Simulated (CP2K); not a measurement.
# Near-edge X-ray absorption of fluoroform by TDDFT, part 3 of 3

Aim: the absorption lines of gas-phase fluoroform (C K and F K edges), atom by atom, and how they depend on functional, basis and the core-level correction.

CP2K 2026.2; core excitations of fluoroform by linear-response TDDFT with core-valence separation.

So far. Step 8 (Another functional, F K edge): Against PBEh(45%) in aug-cc-pVTZ, the leading line moves by +6.47 eV, to 690.57 eV; the strength of F1's goes from 0.0333 to 0.0470. The next line of F1 over the strength cut lies 2.02 eV higher, against 0.70. Step 9 (GW2X on another functional, C K edge): Against PBEh(45%) in aug-cc-pVTZ, the leading line moves by +5.95 eV, to 295.70 eV.

## (10) Another basis, F K edge

Level of this step: core excitations by linear-response TDDFT with core-valence separation, all-electron GAPW, PBEh(45%) (CP2K).

Changed: basis from aug-cc-pVTZ to 6-31G*.

run.inp reads:

```
&GLOBAL
  PROJECT mol
  RUN_TYPE ENERGY
  PRINT_LEVEL LOW
  PREFERRED_DIAG_LIBRARY SCALAPACK
&END GLOBAL
&FORCE_EVAL
  &DFT
    BASIS_SET_FILE_NAME EMSL_BASIS_SETS
    POTENTIAL_FILE_NAME POTENTIAL
    AUTO_BASIS RI_XAS MEDIUM
    CHARGE 0
    &MGRID
      CUTOFF 300
      REL_CUTOFF 50
      NGRIDS 5
    &END MGRID
    &QS
      METHOD GAPW
    &END QS
    &POISSON
      PERIODIC NONE
      PSOLVER WAVELET
    &END POISSON
    &SCF
      SCF_GUESS ATOMIC
      EPS_SCF 1.0E-07
      MAX_SCF 60
    &END SCF
    &XC
      &XC_FUNCTIONAL
        &HYB_GGA_XC_PBEH
          _BETA 0.45
        &END HYB_GGA_XC_PBEH
      &END XC_FUNCTIONAL
      &HF
        FRACTION 0.45
        &MEMORY
          MAX_MEMORY 3000
        &END MEMORY
      &END HF
    &END XC
    &XAS_TDP
      &DONOR_STATES
        DEFINE_EXCITED BY_INDEX
        ATOM_LIST 1
        STATE_TYPES 1s
        N_SEARCH 4
        LOCALIZE
      &END DONOR_STATES
      TAMM_DANCOFF T
      N_EXCITED 30
      GRID F 150 200
      &KERNEL
        RI_REGION 3
        &XC_FUNCTIONAL
          &HYB_GGA_XC_PBEH
            _BETA 0.45
          &END HYB_GGA_XC_PBEH
        &END XC_FUNCTIONAL
        &EXACT_EXCHANGE
          FRACTION 0.45
        &END EXACT_EXCHANGE
      &END KERNEL
    &END XAS_TDP
    &LOCALIZE
    &END LOCALIZE
  &END DFT
  &SUBSYS
    &CELL
      ABC 11 11 11
      PERIODIC NONE
    &END CELL
    &TOPOLOGY
      &CENTER_COORDINATES
      &END CENTER_COORDINATES
    &END TOPOLOGY
    &COORD
      F     1.090207   -0.688799   -0.360835
      C    -0.000289    0.004090    0.066089
      F    -1.120681   -0.640518   -0.359503
      F     0.029144    1.236903   -0.507137
      H     0.001619    0.088324    1.161387
    &END COORD
    &KIND F
      BASIS_SET 6-31G*
      POTENTIAL ALL
    &END KIND
    &KIND C
      BASIS_SET 6-31G*
      POTENTIAL ALL
    &END KIND
    &KIND H
      BASIS_SET 6-31G*
      POTENTIAL ALL
    &END KIND
  &END SUBSYS
&END FORCE_EVAL
```

Run with:

```console
$ OMP_NUM_THREADS=2 cp2k.psmp -i run.inp -o run.out
```

Numbers of over 12 decimals in the logs are rounded to 6 here.

Log:

```text
 [... SCF ...]
 Total energy:                                              -337.907604
 [...]
  # Start of calculations for donor state of type 1s for atom   1 of kind F
    The following localized MO(s) have been associated with the donor state(s)
    based on the overlap with the components of a minimal STO basis:
                                             Spin   MO index     overlap(sum)
                                                1          2          0.99903
    The next best overlap for spin 1 is 0.00000 for MO with index    1
    Mulliken population analysis retricted to the associated MO(s) yields:
                                                  Spin  MO index     charge
                                                     1         2      0.999
    Calculations done:
    First singlet XAS excitation energy (eV):                684.495486
  !===========================================================================!
  !     End of TDDFPT driven X-rays absorption spectroscopy calculations      !
  !===========================================================================!
 ENERGY| Total FORCE_EVAL ( QS ) energy [hartree]           -337.907604
```

The job ended after 11 s (2 threads of Arm Neoverse V2, shared host; peak memory 0.98 GiB).

Against PBEh(45%) in aug-cc-pVTZ, the leading line moves by +0.40 eV, to 684.50 eV; the strength of F1's goes from 0.0333 to 0.0425. The next line of F1 over the strength cut lies 2.50 eV higher, against 0.70.

| atom | energy (eV) | states | strength, one atom |
| --- | --- | --- | --- |
| F1 (bonded to C), 3 alike | 684.50 | 1 | 0.0425 |
|  | 687.00 | 1 | 0.0109 |
|  | 687.53 | 1 | 0.0031 |
|  | 688.52 | 1 | 0.0065 |

## (11) Another basis, C K edge

Changed: basis from aug-cc-pVTZ to aug-pc-1.

run.inp reads:

```
&GLOBAL
  PROJECT mol
  RUN_TYPE ENERGY
  PRINT_LEVEL LOW
  PREFERRED_DIAG_LIBRARY SCALAPACK
&END GLOBAL
&FORCE_EVAL
  &DFT
    BASIS_SET_FILE_NAME EMSL_BASIS_SETS
    POTENTIAL_FILE_NAME POTENTIAL
    AUTO_BASIS RI_XAS MEDIUM
    CHARGE 0
    &MGRID
      CUTOFF 300
      REL_CUTOFF 50
      NGRIDS 5
    &END MGRID
    &QS
      METHOD GAPW
    &END QS
    &POISSON
      PERIODIC NONE
      PSOLVER WAVELET
    &END POISSON
    &SCF
      SCF_GUESS ATOMIC
      EPS_SCF 1.0E-07
      MAX_SCF 60
    &END SCF
    &XC
      &XC_FUNCTIONAL
        &HYB_GGA_XC_PBEH
          _BETA 0.45
        &END HYB_GGA_XC_PBEH
      &END XC_FUNCTIONAL
      &HF
        FRACTION 0.45
        &MEMORY
          MAX_MEMORY 3000
        &END MEMORY
      &END HF
    &END XC
    &XAS_TDP
      &DONOR_STATES
        DEFINE_EXCITED BY_INDEX
        ATOM_LIST 2
        STATE_TYPES 1s
        N_SEARCH 4
        LOCALIZE
      &END DONOR_STATES
      TAMM_DANCOFF T
      N_EXCITED 30
      GRID C 150 200
      &KERNEL
        RI_REGION 3
        &XC_FUNCTIONAL
          &HYB_GGA_XC_PBEH
            _BETA 0.45
          &END HYB_GGA_XC_PBEH
        &END XC_FUNCTIONAL
        &EXACT_EXCHANGE
          FRACTION 0.45
        &END EXACT_EXCHANGE
      &END KERNEL
    &END XAS_TDP
    &LOCALIZE
    &END LOCALIZE
  &END DFT
  &SUBSYS
    &CELL
      ABC 11 11 11
      PERIODIC NONE
    &END CELL
    &TOPOLOGY
      &CENTER_COORDINATES
      &END CENTER_COORDINATES
    &END TOPOLOGY
    &COORD
      F     1.090207   -0.688799   -0.360835
      C    -0.000289    0.004090    0.066089
      F    -1.120681   -0.640518   -0.359503
      F     0.029144    1.236903   -0.507137
      H     0.001619    0.088324    1.161387
    &END COORD
    &KIND F
      BASIS_SET aug-pc-1
      POTENTIAL ALL
    &END KIND
    &KIND C
      BASIS_SET aug-pc-1
      POTENTIAL ALL
    &END KIND
    &KIND H
      BASIS_SET aug-pc-1
      POTENTIAL ALL
    &END KIND
  &END SUBSYS
&END FORCE_EVAL
```

Log:

```text
 [... SCF ...]
 Total energy:                                              -337.860586
 [...]
  # Start of calculations for donor state of type 1s for atom   2 of kind C
    The following localized MO(s) have been associated with the donor state(s)
    based on the overlap with the components of a minimal STO basis:
                                             Spin   MO index     overlap(sum)
                                                1          4          1.00045
    The next best overlap for spin 1 is 0.00000 for MO with index    1
    Mulliken population analysis retricted to the associated MO(s) yields:
                                                  Spin  MO index     charge
                                                     1         4      1.001
    Calculations done:
    First singlet XAS excitation energy (eV):                289.837476
  !===========================================================================!
  !     End of TDDFPT driven X-rays absorption spectroscopy calculations      !
  !===========================================================================!
 ENERGY| Total FORCE_EVAL ( QS ) energy [hartree]           -337.860586
```

Wall time 20 s (2 threads); peak memory 1.1 GiB; 34 s of CPU time.

Against PBEh(45%) in aug-cc-pVTZ, the leading line moves by +0.09 eV, to 289.84 eV.

| atom | energy (eV) | states | strength, one atom |
| --- | --- | --- | --- |
| C2 (bonded to 3 F and H) | 289.84 | 1 | 0.0853 |
|  | 289.87 | 1 | 0.0853 |
|  | 290.28 | 1 | 0.0450 |
|  | 291.88 | 1 | 0.0059 |

## (12) The C K edge level by level

| level | exact exchange (%) | C2 (eV) |
| --- | --- | --- |
| PBEh(45%) | 45 | 289.75 |
| BHandHLYP | 50 | 291.71 |
| PBEh(45%) + GW2X | 45 | 296.19 |
| BHandHLYP + GW2X | 50 | 295.70 |

Leading lines.

## (13) The F K edge level by level

| level | exact exchange (%) | F1 (eV) |
| --- | --- | --- |
| PBEh(45%) | 45 | 684.10 |
| PBEh(60%) | 60 | 690.57 |
| PBEh(45%) + GW2X | 45 | 688.68 |

Leading lines.

## (14) Outcome

* C 1s ionisation energy, PBEh(45%) + GW2X: C2 299.45 eV
* F 1s ionisation energy, PBEh(45%) + GW2X: F1 691.20 eV
* C K edge, leading lines, PBEh(45%) + GW2X: C2 296.19 eV
* F K edge, leading lines, PBEh(45%) + GW2X: F1 688.68 eV

With GW2X the ionisation energy of C2 follows the functional less (299.45 and 299.61 eV) than the term value does (3.26 and 3.91 eV). At the C K edge the leading line of C2 moves from 289.8 eV (PBEh(45%)) to 291.7 eV (BHandHLYP); with GW2X it lies at 296.2 eV (PBEh(45%)) and 295.7 eV (BHandHLYP). At the F K edge the leading line of F1 moves from 684.1 eV (PBEh(45%)) to 690.6 eV (PBEh(60%)); with GW2X it lies at 688.7 eV (PBEh(45%)). Lines are vertical, at one geometry, with no vibrational structure. GW2X ionisation energies and lines can be off by 1 to 2 eV either way, and a good line position may hide errors that cancel. These values hold no scalar relativity, about 0.1 eV for C 1s. Rydberg lines, and the discretised continuum above threshold, depend on the basis and the box.

[Banner, clock and machine lines of the logs are left out without a mark of their own.]

[Logs are printed without paths, hosts, clocks, repeated set-up lines and the standing remarks that a program may print on its own settings, such as how far it seeks lower states.]

[Hosts, paths, dates, database ids (printed as entryN), source tags and the programs' standing remarks are cut or masked in the printed files.]
